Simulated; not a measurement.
# From PBE to G0W0: C3N4 (graphitic carbon nitride, triazine, flat), part 2 of 2

Wanted: the gap of C3N4 (graphitic carbon nitride, triazine, flat) with a many-body correction, and the time that it takes.

PBE, then G0W0 on it, plane waves, PAW. Known limits of the many-body steps: finite bands, screening cutoff and k mesh; no spin-orbit coupling in G0W0; screening cutoff under 40 eV in some runs.

So far. Step 2 (Relaxing the structure): The program's warnings for this run: xc potential rough in thin density. Step 3 (The PBE band structure): Over mesh and path the gap is 1.639 eV, direct, at k = Γ. The program's warnings for this run: xc potential rough in thin density.

In doubt: masses and optical values from hybrid runs of this build are listed as unsure (in some of the runs), which bears on the screening that GW takes from such a start.

### Step 4. One-shot GW

G0W0 replaces the xc potential by a self-energy built once from the orbitals of the start. Levels are corrected in the window of bands that the input names, at points of the mesh.

This step: G0W0 on PBE, plane waves, PAW; PAW set soft_1.

input.yaml reads:

```yaml
crystal:
  lattice:
    - [4.7816677628, 0.0, 0.0]
    - [-2.3908338814, 4.141045755, 0.0]
    - [0.0, 0.0, 23.2]
  atoms:
    - { symbol: C, position: [0.1865246384, 0.8432623192, 0.5] }
    - { symbol: C, position: [0.6567376808, 0.3134753616, 0.5] }
    - { symbol: C, position: [0.6567376808, 0.8432623192, 0.5] }
    - { symbol: "N", position: [0.3368037031, 0.1631962969, 0.5] }
    - { symbol: "N", position: [0.3368037031, 0.6736074062, 0.5] }
    - { symbol: "N", position: [0.8263925938, 0.1631962969, 0.5] }
    - { symbol: "N", position: [0.8333333333, 0.6666666667, 0.5] }
  periodic: [true, true, false]
kpoints:
  mp_grid: { grid: [3, 3, 1] }
hamiltonian:
  xc: pbe
  pseudopotentials: { kind: paw, paw: { folder: soft_1 } }
scf:
  occupations: { method: fixed }
  convergence: { dr2_threshold: 1.0e-10 }
gw:
  n_empty_bands: 546
  ecut_chi: 65.0
  qp_bands: [v2, c2]
  qp_kpoints: band_edges
  screening: { model: contour_deformation }
```

The run is started by

```console
$ dft run input.yaml --threads 4 --pin off --max-ram 17510MiB --backend cpu --events-out ev --progress --plain --runs-dir out
```

Numbers of over 12 decimals in the logs are rounded to 6 here.

What it wrote:

```text
[...]
Crystal: 7 atoms, lattice volume = 459.386 Å³
Basis set: ecut = 420 eV, 8879 PW (Γ)
Bands: 23, of which v1, the nominal top of the filled ones, is band 16 counted from 1 (15 counted from 0)
Symmetry: 12 space group operations
[...]
k-points: 3 of 9 (time reversal used)
[...]
SCF iter   1: F=—  HF=-2290.583921 eV  |F-HF|=—  |Δ(HF+E_count)|=         —  Δρ=5.71e-2  dr2=1.31e1  ethr=3.10e-3  ⟨swp⟩=6.7  Hψ=378  notcnv=0  defer=15
[...]
SCF iter  11: F=-2286.259150 eV  HF=-2286.259150 eV  |F-HF|=4.14e-11  |Δ(HF+E_count)|=   3.51e-9  Δρ=1.03e-7  dr2=2.53e-11  ethr=1.00e-12  ⟨swp⟩=17.3  Hψ=626  notcnv=0
SCF 1 converged in 11 iterations: F = -2286.259150 eV  dr2 = 2.53e-11
[...]
G₀W₀ screening: q 1/3
[... further progress lines ...]
[...]
SCF converged after 11 iterations
Free energy (F): -2286.259150 eV
[...]
Internal energy: -2286.259150 eV  (E = F + TS)
E sigma→0 (E₀):  -2286.259150 eV
Fermi energy:    -4.516363 eV
[...]
--- Band table (eV) ---
  k-point 0: bands = [... 12 lower, -8.1523, -7.1659, -4.5164, -4.5164, -2.8779, -2.8779, -0.9264 (-0.9268°), -0.2067 (-0.2222°), ... 3 higher]
  k-point 1: bands = [... 12 lower, -8.3293, -6.7330, -6.3942, -4.8443, -2.3149, -1.3325, 0.0186 (0.0183°), 0.7603 (0.7456°), ... 3 higher]
  k-point 2: bands = [... 12 lower, -7.9726, -7.9239, -6.2090, -5.5850, -2.4985, 0.0330, 1.6274 (1.6273°), 1.7992 (1.7990°), ... 3 higher]
  ° read free of the cell's end (the report's vacuum.weakly_bound_levels)
--- G₀W₀: contour deformation, 6 samples at zero and on the imaginary axis and 1 off it, 9 q-points, 546 empty bands' worth ---
  eigenvalues of the whole cell's RPA ε∞ on this k-mesh (on a slab, of 1 + 4πα/V) = 1.0742, 1.6340, 1.6340; static W/v taken at q = 0 is 0.741852
  gw.qp_kpoints: band_edges: 3 of 3 stored k-points solved, in 1 pass; an edge of the gap read off the rows below is read off those points alone
  `?` marks the rows in doubt; gw_qp.tsv's column doubts and the gw_qp event give each row's grounds
    ik  band        ε_KS         Σx   Σc(E_QP)       V_xc       Z   E_QP_lin       E_QP  E_QP is
     0    15     -4.5164   -24.3382     4.0432   -19.4882  0.7551    -5.3389    -5.3230  root
     0    16     -4.5164   -24.3382     4.0432   -19.4882  0.7551    -5.3389    -5.3230  root
     0    17     -2.8779   -10.3883    -3.1795   -15.3308  0.7800    -1.0435    -1.1149  root
     0    18     -2.8779   -10.3883    -3.1795   -15.3308  0.7800    -1.0435    -1.1149  root
     1    15     -6.3942   -23.9989     4.5574   -18.5521  0.7150    -7.3176    -7.2835  root
     1    16     -4.8443   -24.2774     4.1573   -19.2770  0.7491    -5.7061    -5.6875  root
     1    17     -2.3149   -10.8054    -3.4399   -16.1049  0.7691    -0.3574    -0.4553  root
     1    18     -1.3325   -10.3459    -3.7964   -15.9934  0.7597     0.6492     0.5186  root ?
     2    15     -6.2090   -20.1413     2.0665   -17.5010  0.7584    -6.7887    -6.7827  root
     2    16     -5.5850   -23.7963     4.2766   -18.6326  0.7344    -6.4984    -6.4721  root
     2    17     -2.4985   -10.3651    -3.3549   -15.5509  0.7746    -0.5803    -0.6677  root
     2    18      0.0330   -10.7222    -4.6638   -17.2087  0.7144     2.1096     1.8557  root ?
```

Run time: 1.8 min. Hardware: 4 threads of Arm Neoverse V1, shared host; peak memory 4.6 GiB; 6.8 min of CPU time.

Numbers from this step:

| Quantity | Value |
| --- | --- |
| bands summed | 562 |
| plane waves in the screening matrix | 553 |
| q-points in the mesh | 9 |
| G0W0 gap over the corrected points | 4.208 eV |
| k of the valence top | 0, 0, 0 |
| k of the conduction bottom | 0, 0, 0 |
| starting gap on the mesh | 1.638 eV |
| Z at the valence top | 0.7551 |
| Z at the conduction bottom | 0.7800 |
| least direct G0W0 gap over the corrected points | 4.208 eV |

Over all 3 irreducible mesh points the G0W0 gap is 4.208 eV, direct, at k = Γ. The PBE gap of this run on the mesh is 1.638 eV. The two states that bound the G0W0 gap lie that far apart at the start, so the correction of the gap is 4.208 − 1.638 = +2.570 eV. The start of this run differs from the step before in mesh (6×6×1 and 3×3×1). The program marks 2 of the 12 corrected levels as in doubt (energies apart, Σc rises), neither edge state among them.

Labels follow the order of the start: v1 is the top filled band, c1 the lowest empty one; levels that stay degenerate share a row, the window can cut a multiplet, doubted levels are not marked in this list, bands outside the window were not corrected, and the list may be a part of the corrected levels. Levels before and after the correction, in eV, zero at the valence-band top of each column:

|  | conduction bottom | valence top |
| --- | --- | --- |
| Kohn-Sham | 1.64 | 0.00 |
| G0W0 | 4.21 | 0.00 |

|  | level | occupation | energy (eV) |
| --- | --- | --- | --- |
| Kohn-Sham | Γ v2-v1 | 2 | 0.000 |
| Kohn-Sham | Γ c1-c2 | 0 | 1.638 |
| G0W0 | Γ v2-v1 | 2 | 0.000 |
| G0W0 | Γ c1-c2 | 0 | 4.208 |

The parts of the quasiparticle energy for the two states that bound the G0W0 gap, in eV on the run's own scale (QP = start + Σx + Σc − Vxc, with Σc at the quasiparticle energy):

| edge | k | band | start | Σx | Σc | Vxc | Z | QP |
| --- | --- | --- | --- | --- | --- | --- | --- | --- |
| valence top | Γ | 15 | −4.516 | −24.338 | 4.043 | −19.488 | 0.755 | −5.323 |
| conduction bottom | Γ | 17 | −2.878 | −10.388 | −3.179 | −15.331 | 0.780 | −1.115 |

### Step 5. The runs together

Each gap is the least one over the points named; times are wall times on shared hosts, not benchmarks. A G0W0 time includes the run's own self-consistent start. Rows marked * are further runs, not shown as steps, whose inputs differ from the G0W0 step on the same start in the columns given; solver thresholds can differ too. Rows marked ? have an edge level that the program doubts.

| level | mesh | files, cutoff | bands summed, screening | points | gap (eV) | valence top | conduction bottom | least direct gap (eV) | time |
| --- | --- | --- | --- | --- | --- | --- | --- | --- | --- |
| PBE | 6×6×1 | soft_1 PAW, 420 eV | - | mesh and path | 1.639 | Γ | Γ | 1.639 | 6 s |
| G0W0@PBE*? | 3×3×1 | soft_1 PAW, 420 eV | 105, 19.5 eV | all 3 irreducible mesh points | 4.994 | Γ | Γ | 4.994 | 8.6 s |
| G0W0@PBE*? | 3×3×1 | soft_1 PAW, 420 eV | 270, 39 eV | all 3 irreducible mesh points | 4.384 | Γ | Γ | 4.384 | 31 s |
| G0W0@PBE | 3×3×1 | soft_1 PAW, 420 eV | 562, 65 eV | all 3 irreducible mesh points | 4.208 | Γ | Γ | 4.208 | 1.8 min |
| G0W0@PBE* | 3×3×1 | soft_1 PAW, 420 eV | 1020, 97.5 eV | all 3 irreducible mesh points | 4.178 | Γ | Γ | 4.178 | 6.2 min |
| G0W0@PBE* | 6×6×1 | soft_1 PAW, 420 eV | 270, 39 eV | 6 of 7 irreducible mesh points | 4.385 | Γ | Γ | 4.385 | 1.8 min |

### Step 6. What came out

| Quantity | Value |
| --- | --- |
| PBE gap over mesh and path | 1.639 eV, direct, at k = Γ |
| G0W0@PBE gap over all 3 irreducible mesh points | 4.208 eV, direct, at k = Γ |
| GW settings | 3×3×1 mesh, 546 empty bands, screening to 65 eV, PAW set soft_1 files |
| known limits | finite bands, screening cutoff and k mesh; no spin-orbit coupling in G0W0; screening cutoff under 40 eV in some runs |

**Reading.** Over all 3 irreducible mesh points the G0W0 gap is 4.208 eV, direct, at k = Γ. The PBE gap of this run on the mesh is 1.638 eV. The two states that bound the G0W0 gap lie that far apart at the start, so the correction of the gap is 4.208 − 1.638 = +2.570 eV. The valence state moves by −5.323 − (−4.516) = −0.807 eV and the conduction state by −1.115 − (−2.878) = +1.763 eV, on the run's own scale; how far single levels stand from their limit in bands is not shown. Both edges that PBE shows over mesh and path lie at k points where levels were corrected. Levels at other points were not corrected, so a lower G0W0 gap elsewhere in the zone is not ruled out. From 105 bands and 19.5 eV to 1020 bands and 97.5 eV the gap moves by 4.178 − 4.994 = −0.816 eV (rung by rung 4.994, 4.384, 4.208, 4.178 eV); bands and screening cutoff rise together, so their parts are not told apart. An edge row is in doubt in the run with 270 bands, so no limit is drawn and it is not known. With the 6×6×1 mesh in place of the 3×3×1 mesh and all else as in the G0W0@PBE row with 270 bands, the gap differs by 4.385 − 4.384 = +0.001 eV, and that of the start by 1.639 − 1.638 = +0.001 eV. The program doubts an edge level of G0W0@PBE with 270 bands (3×3×1, soft_1 PAW). G0W0 on other starts in this series, not shown as steps and not all at these settings: 5.247 eV on HSE06 (3×3×1, soft_1 PAW, 270 bands, 39 eV). For the G0W0 step: the program marks 2 of the 12 corrected levels as in doubt (energies apart, Σc rises), neither edge state among them. The G0W0 runs are scalar-relativistic. G0W0 is shown with one set of atomic data (soft_1 PAW), so the error from the files is not known here. A screening cutoff under 40 eV is crude: G0W0@PBE with 105 bands at 19.5 eV and G0W0@PBE with 270 bands at 39 eV.

[Paths, hosts, dates, memory and timing lines, banners, echoed tables and standing remarks are left out of the program output.]

[Logs are printed without paths, hosts, clocks, repeated set-up lines and the standing remarks that a program may print on its own settings, such as how far it seeks lower states.]

[Runs of the session that timed out or met a known fault of the program may be left out.]

[Cells called generated may have been cut or substituted from an entry of the Crystallography Open Database or the Materials Project.]

[Hosts, paths, dates, database ids (printed as entryN), source tags and the programs' standing remarks are cut or masked in the printed files.]
